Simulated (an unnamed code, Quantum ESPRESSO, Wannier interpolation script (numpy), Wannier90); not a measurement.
# 1T FeS2 monolayer: Hall conductivities by two programs, part 2 of 3

Aim: run one cell of 1T FeS2 monolayer through two programs and see how far the Hall conductivities agree.

unnamed code, and Quantum ESPRESSO with Wannier90; PBE, plane waves, spinors with spin–orbit coupling; Wannier interpolation.

So far. Step 4 (Self-consistent run, the unnamed code): The run ends ferromagnetic, in the typed pattern. Step 5 (Topological invariants): The lowest 28 bands and the next ones touch, or come too close for this mesh to tell, so no index of the whole zone is read.

## Step 7: Berry-phase sums

Level of this step: Wannier interpolation of PBE plane-wave DFT on spinors with spin-orbit coupling, norm-conserving fully relativistic potentials; rigid bands, intrinsic parts; majority spin along the axis (Wannier interpolation script (numpy)).

Now the model is summed over the zone. Several meshes show the convergence; the finer ones use the symmetry of the state to skip equivalent points.

A script picks the subspace from the projections, lowers the spread by a short descent, and takes spin and orbital operators from the orthonormalised projections. Pairs of states closer than 0.02 eV are damped in the spin and orbital sums (the key broadening serves the optics alone). Meshes are rounded to multiples of the Wannier mesh, and the results are averaged over the point group, which imposes its zeros and equalities. The tops of the windows are set anew from the energies on the Wannier mesh. The cell holds 15.7 Å along the normal, vacuum included. Logs give S/cm of that cell; tables and results give the sheet's conductance, and components with a current or field along the normal have no meaning. The axis is that of the majority spin, which the programs print as a positive magnetization.

berry.in

```
seed = w
model = projections
fermi_energy = -0.23876
temperature = 100
threads = 4
electrons = 20
moments = 0.000 -0.000 1.633  0.000 0.000 0.084  0.000 -0.000 0.084
meshes = 60 60 1  125 125 1  190 190 1
reduce_mesh = true
outer_window = -15.36 11.72
frozen_window = -15.36 2.76
subspace_iterations = 15
spread_steps = 150
start = atomic
broadening = 0.2
plane = -0.5 -0.5 -0.0  1 0 0  0 1 0
plane_points = 61
node_window = 0.2
node_mesh = 14
tight_binding_limit = true
bands_file = bands.tsv
path = 0 0 0  0.5 -0 -0  0.33333333 0.33333333 -0  0 0 0
check_window = 1.5
```

On the command line:

```sh
$ python berry.py berry.in
```

What it wrote:

```text
Wannier interpolation of Berry-phase quantities

 bands 58, functions 28, k-points 25 (5 5 1), neighbours 8
 states in the outer window: 46 to 49; frozen: 26 to 26
 subspace: Omega_I = 28.0801 A^2 after 15 iterations; least singular value of the projections 1.89e-01; spread descent 150 steps; share on the trial orbitals 0.9737
 total spread 34.1698 A^2
   n      centre (A)                     spread (A^2)
   1    0.0000    0.0000    7.8700     4.2012
   2   -0.0008    0.0007    7.8700     4.4392
   3    0.0000    0.0000    7.8700     0.5851
   4    0.0000    0.0000    7.8700     0.7020
   5    0.0000    0.0000    7.8700     0.5950
   6    0.0000    0.0000    7.8700     0.6650
[...]
sums are averaged over 12 operations of the point group (6 with time reversal)
 Fermi level of the model for 20 electrons at 100 K: -0.2298 eV (+9 meV from the typed one)

 bands on the path within 1.5 eV of the Fermi level: miss against the run's own, r.m.s. 17.0 meV, largest 60 meV (615 levels)
 model ready after 3 s

 anomalous Hall conductivity at the Fermi level (S/cm)
   mesh            T = 0: yz          zx          xy    |  T: yz          zx          xy       seconds   points summed
   60   60    1          0.0         0.0       -97.4  |         0.0         0.0       -99.8       1.2      3600
  125  125    1          0.0         0.0       -93.8  |         0.0         0.0       -97.0       0.6      1625
  190  190    1          0.0         0.0       -94.1  |         0.0         0.0       -97.7       1.1      3500
 mesh 60 60 1: spin Hall z:xy x:yz y:zx      54.5      -3.5      -2.4; orbital    -368.2     -61.4    1039.6; Nernst   0.000   0.000   0.168
 mesh 125 125 1: spin Hall z:xy x:yz y:zx      53.9      -3.5      -2.4; orbital    -364.6     -61.6    1034.9; Nernst   0.000   0.000   0.143
 mesh 190 190 1: spin Hall z:xy x:yz y:zx      54.3      -3.5      -2.4; orbital    -363.7     -61.6    1035.3; Nernst   0.000   0.000   0.144
 without the off-diagonal position elements, mesh 125 125 1, at T:         0.0         0.0       -96.4
 largest part removed by the averaging on the shifted mesh 60 60 1 (noise of model and mesh): ahc 0, shc 0, ohc 5

 at the Fermi level, T = 100 K: states below 20.000, density of states 1.892 /eV a cell
 anomalous Nernst conductivity yz zx xy (A/(m K)):     0.000     0.000     0.144
 plasma energies xx yy zz (eV):    1.002    1.002    0.000
 spin moment of the model (muB):    0.000    0.000    1.867
 orbital moment about the atoms (muB):   0.0000   0.0000   0.0454
 spin Hall conductivity ((hbar/e) S/cm); rows current, columns field
   x       -17.0        0.0        0.0
             0.0       17.0       -3.5
             0.0        2.4        0.0
   y         0.0       17.0        3.5
            17.0        0.0        0.0
            -2.4        0.0        0.0
   z         0.0       54.3        0.0
           -54.3        0.0        0.0
             0.0        0.0        0.0
 orbital (atom-centred) Hall conductivity ((hbar/e) S/cm); rows current, columns field
   x       280.2        0.0        0.0
             0.0     -280.2      -61.6
             0.0    -1035.3        0.0
   y         0.0     -280.2       61.6
          -280.2        0.0        0.0
          1035.3        0.0        0.0
   z         0.0     -363.7        0.0
           363.7        0.0        0.0
             0.0        0.0        0.0
[...]
curvature map on 61 x 61 points: largest |Omega| x y z (A^2)        0.2        0.2       43.1

 touching points of neighbouring bands within 0.2 eV: 0 found (0 s; the search isn't exhaustive)
    k (fractional)              lower band  E-EF (eV)  Chern number

 done after 8 s
```

Wall time 8.6 s (4 threads of Arm Neoverse V2, shared host); peak memory 0.15 GiB; 19 s of CPU time.

The model follows the run's bands within 1.5 eV of the Fermi energy to 17 meV r.m.s. and 60 meV at worst, inside the 50 and 400 meV that were set as limits.

On the meshes from coarse to fine the Hall conductance at 100 K reads -0.405, -0.394 and -0.397 e²/h. The last step changes it by under 1 %, so at the Fermi energy the sum has settled for this model.

On the meshes from coarse to fine the spin Hall component z:xy at 100 K reads 0.221, 0.219 and 0.221 (hbar/e) e²/h. The last step changes it by under 1 %, so at the Fermi energy the sum has settled for this model.

T = 100 K, mesh [190, 190, 1]. Table of anomalous Hall conductivity, xy by shift of the Fermi energy, zero at the neutral filling:

```
shift of the Fermi energy (eV)  anomalous Hall conductivity, xy (e²/h)
                         -1.50                                    1.09
                         -1.40                                   0.926
                         -1.30                                   0.387
                         -1.20                                   0.341
                         -1.10                                    0.39
                         -1.00                                    0.15
                         -0.90                                    0.11
                         -0.80                                   0.018
                         -0.65                                  -0.027
                         -0.55                                   0.409
                         -0.45                                   0.834
                         -0.35                                  -0.029
                         -0.25                                  -0.138
                         -0.15                                  -0.168
                         -0.05                                  -0.296
                          0.00                                  -0.397
                          0.05                                   -0.54
                          0.15                                  -0.293
                          0.25                                   0.223
                          0.35                                   -1.79
                          0.45                                  -0.019
                          0.55                                   0.032
                          0.65                                       0
                          0.80                                   0.002
                          0.90                                   0.296
                          1.00                                  -0.006
                          1.10                                  -0.004
                          1.20                                   0.041
                          1.30                                   0.032
                          1.40                                  -0.109
                          1.50                                  -0.412
```

T = 100 K, mesh [190, 190, 1]. Table of spin Hall conductivity, z:xy by shift of the Fermi energy, zero at the neutral filling:

```csv
shift of the Fermi energy (eV),"spin Hall conductivity, z:xy ((hbar/e) e²/h)"
-1.50,0.113
-1.40,0.11
-1.30,-0.092
-1.20,-0.045
-1.10,-0.006
-1.00,-0.024
-0.90,-0.032
-0.80,-0.038
-0.65,-0.056
-0.55,-0.185
-0.45,-0.355
-0.35,-0.041
-0.25,0.013
-0.15,0.08
-0.05,0.153
0.00,0.221
0.05,0.319
0.15,0.185
0.25,0.119
0.35,-0.773
0.45,0.008
0.55,0.009
0.65,-0.01
0.80,-0.009
0.90,-0.077
1.00,-0.004
1.10,-0.004
1.20,-0.018
1.30,-0.003
1.40,0.037
1.50,0.042
```

## Step 8: The state with spin–orbit coupling, Quantum ESPRESSO

The second program starts from the same cell and the same pattern of moments (typed as fractions of the valence charge, somewhat larger).

Starting order: parallel moments, majority spin along (0.00, 0.00, 1.00).

scf.in

```
&control
  calculation = 'scf', prefix = 'w', outdir = './tmp', pseudo_dir = './pseudo'
/
&system
  ibrav = 0, nat = 3, ntyp = 2
  ecutwfc = 77
  occupations = 'smearing', smearing = 'fd', degauss = 0.003675
  nbnd = 39
  noncolin = .true., lspinorb = .true.
  starting_magnetization(1) = 0.375, angle1(1) = 0.0000, angle2(1) = 0.0000
/
&electrons
  conv_thr = 1e-09, mixing_beta = 0.4, mixing_mode = 'plain', electron_maxstep = 100
/
CELL_PARAMETERS angstrom
 3.19938390 -0.00000000 -0.00000000
 -1.59969195 2.77074773 0.00000000
 -0.00000000 -0.00000000 15.74000000
ATOMIC_SPECIES
 Fe 1.0 Fe.upf
 S 1.0 S.upf
ATOMIC_POSITIONS crystal
 Fe -0.00000000 0.00000000 0.50000000
 S 0.33333333 0.66666667 0.58453167
 S 0.66666667 0.33333333 0.41546833
K_POINTS automatic
 8 8 1 0 0 0
```

On the command line:

```sh
$ OMP_NUM_THREADS=1 mpirun -n 4 pw.x -nk 4 -in scf.in > scf.out
```

What it wrote:

```text
[excerpt: banner, timings and solver notes left out]
Program PWSCF v.7.5 starts
     bravais-lattice index     =            0
     lattice parameter (alat)  =       6.0460  a.u.
     unit-cell volume          =     941.5961 (a.u.)^3
     number of atoms/cell      =            3
     number of atomic types    =            2
     number of electrons       =        28.00
     number of Kohn-Sham states=           39
[...]
Called by *egterg:
     Called by h_psi:
     General routines
     Parallel routines
=------------------------------------------------------------------------------=
   JOB DONE.
=------------------------------------------------------------------------------=
=------------------------------------------------------------------------------=
   JOB DONE.
=------------------------------------------------------------------------------=
[key lines of the parts left out:]
total magnetization       =    -0.00     0.00     1.82 Bohr mag/cell
!    total energy              =    -294.85412966 Ry
the Fermi energy is    -0.2374 ev
convergence has been achieved in  16 iterations
```

Numbers from this step:

| Property | Result |
| --- | --- |
| Fermi energy | -0.2374 eV |
| magnetization | 0, 0, 1.82 μB |
| absolute magnetization | 1.9 μB |

The run ends ferromagnetic, in the typed pattern.

## Step 9: States on the Wannier mesh

This interface needs every point of a uniform mesh, without symmetry, and many empty states for the outer window.

nscf.in

```
&control
  calculation = 'nscf', prefix = 'w', outdir = './tmp', pseudo_dir = './pseudo', verbosity = 'low'
/
&system
  ibrav = 0, nat = 3, ntyp = 2
  ecutwfc = 77
  occupations = 'smearing', smearing = 'fd', degauss = 0.003675
  nbnd = 102
  noncolin = .true., lspinorb = .true.
  starting_magnetization(1) = 0.375, angle1(1) = 0.0000, angle2(1) = 0.0000
  nosym = .true., noinv = .true.
/
&electrons
  conv_thr = 1e-09, mixing_beta = 0.4, mixing_mode = 'plain', electron_maxstep = 100, diago_full_acc = .true.
/
CELL_PARAMETERS angstrom
 3.19938390 -0.00000000 -0.00000000
 -1.59969195 2.77074773 0.00000000
 -0.00000000 -0.00000000 15.74000000
ATOMIC_SPECIES
 Fe 1.0 Fe.upf
 S 1.0 S.upf
ATOMIC_POSITIONS crystal
 Fe -0.00000000 0.00000000 0.50000000
 S 0.33333333 0.66666667 0.58453167
 S 0.66666667 0.33333333 0.41546833
K_POINTS crystal
25
 0.0000000000 0.0000000000 0.0000000000 0.04000000
 0.0000000000 0.2000000000 0.0000000000 0.04000000
 0.0000000000 0.4000000000 0.0000000000 0.04000000
 ... (the rest of the uniform mesh)
```

On the command line:

```sh
$ OMP_NUM_THREADS=1 mpirun -n 4 pw.x -nk 4 -in nscf.in > nscf.out
```

What it wrote:

```text
[excerpt: banner, timings and solver notes left out]
[banner, memory and clock lines left out]
     bravais-lattice index     =            0
     lattice parameter (alat)  =       6.0460  a.u.
     unit-cell volume          =     941.5961 (a.u.)^3
     number of atoms/cell      =            3
     number of atomic types    =            2
     number of electrons       =        28.00
     number of Kohn-Sham states=          102
     kinetic-energy cutoff     =      77.0000  Ry
     charge density cutoff     =     308.0000  Ry
[...]
15.2577  15.3003  15.3081  15.3423  15.5778  15.6329  15.9132  15.9552
    16.0807  16.1316  16.3809  16.4359  16.9750  17.0009  17.2401  17.3312
    18.4346  18.4658  18.5909  18.6323  19.8839  19.9658  20.0784  20.0964
    20.1415  20.1787  20.2252  20.3084  21.5673  21.7549  21.8982  21.9778
    22.1141  22.1671  23.2916  23.4271  23.5737  23.6625
     the Fermi energy is    -0.2152 ev
     (compare with:    -0.2374 eV, computed in scf)
     XML data file, pseudopotentials, collected wavefunctions
```

## Step 10: The interface to Wannier90

Overlaps between neighbouring points give spreads and the position operator; the spin matrices serve the spin current.

pw2wan.in

```
&inputpp
  outdir = './tmp', prefix = 'w', seedname = 'w'
  write_mmn = .true., write_amn = .true., write_spn = .true., spn_formatted = .true.
/
```

On the command line:

```sh
$ OMP_NUM_THREADS=1 mpirun -n 4 pw2wannier90.x -in pw2wan.in > pw2wannier90.out
```

What it wrote:

```text
[excerpt: banner, timings and solver notes left out]
[banner, memory and clock lines left out]
     Reading nscf_save data
     ./tmp/w.save/
     IMPORTANT: XC functional enforced from input :
     Exchange-correlation= PBE
                           (   1   4   3   4   0   0   0)
     Any further DFT definition will be discarded
     Please, verify this is what you really want
     Reading collected, re-writing distributed wavefunctions
      Spin CASE ( non-collinear )
  Wannier mode is: standalone
  -----------------
  *** Reading nnkp
  -----------------
[...]
-0.000000    0.000000    2.459849  2  1  1    1.000000
[... cut ...]
  *** Compute  A projections
  Number of local k points =       25
  AMN calculated
  ---------------
  *** Compute  M
  ---------------
  Number of local k points =       25
  MMN calculated
  ------------------
  *** Compute  Spin
  ------------------
  Number of local k points =       25
  SPIN calculated
  *** Orbital terms are not computed
  *** SHC terms are not computed
  ----------------
  *** Write bands
  ----------------
  *** Plot info is not printed
  *** Parity info is not printed
  ------------
  *** Stop pp
  ------------
     Internal routines:
     Internal routines:
```

## Step 11: Subspace and localisation

Wannier90 first disentangles the subspace, then fixes the gauge.

w.win

```
num_wann = 28
num_bands = 94
exclude_bands = 1-8
dis_win_max = 22.44
dis_froz_max = 2.76
dis_num_iter = 200
dis_conv_tol = 1e-7
dis_mix_ratio = 0.8
num_iter = 200
conv_tol = 1e-6
conv_window = 4
num_print_cycles = 50
guiding_centres = true
spinors = true
spn_formatted = true
write_u_matrices = true
begin projections
f=-0.000000,0.000000,0.500000:s;d
f=0.333333,0.666667,0.584532:s;p
f=0.666667,0.333333,0.415468:s;p
end projections
begin unit_cell_cart
ang
 3.19938390 -0.00000000 -0.00000000
 -1.59969195 2.77074773 0.00000000
 -0.00000000 -0.00000000 15.74000000
end unit_cell_cart
begin atoms_frac
Fe -0.00000000 0.00000000 0.50000000
S 0.33333333 0.66666667 0.58453167
S 0.66666667 0.33333333 0.41546833
end atoms_frac
mp_grid = 5 5 1
begin kpoints
 0.0000000000 0.0000000000 0.0000000000
 0.0000000000 0.2000000000 0.0000000000
 0.0000000000 0.4000000000 0.0000000000
 ... (the rest of the uniform mesh)
end kpoints
```

On the command line:

```sh
$ OMP_NUM_THREADS=1 mpirun -n 4 wannier90.x w > wannier90.out
```

What it wrote:

```text
[excerpt: banners, tables of k-points and intermediate centres left out]
                                    SYSTEM
                                    ------
                              Lattice Vectors (Ang)
                    a_1     3.199384  -0.000000  -0.000000
                    a_2    -1.599692   2.770748   0.000000
                    a_3    -0.000000  -0.000000  15.740000
                   Unit Cell Volume:     139.53015  (Ang^3)
                        Reciprocal-Space Vectors (Ang^-1)
                    b_1     1.963874   1.133843   0.000000
[...]
 All done: wannier90 exiting
```

This step gave:

```
gauge-invariant spread : 24.40 Å²
diagonal spread        : 0.02388 Å²
off-diagonal spread    : 4.520 Å²
total spread           : 28.95 Å²
```

Interpolated by postw90 (geninterp) along a path through the zone, the model misses the run's bands near the Fermi energy by 10 meV r.m.s. (53 meV at most).

(Continued in part 3 of 3.)

[Logs and program files are shortened in this print: banners, set-up blocks, solver, clock and traceback lines can be left out without a mark of their own.]

[Logs are printed without paths, hosts, clocks, repeated set-up lines and the standing remarks that a program may print on its own settings, such as how far it seeks lower states.]

[Hosts, paths, dates, database ids (printed as entryN), source tags and the programs' standing remarks are cut or masked in the printed files.]

[Where a cell is said to come from a database of computed structures, the database is the Materials Project.]

[Lattice constants of own cells that a recipe calls measured were typed without a cited source.]
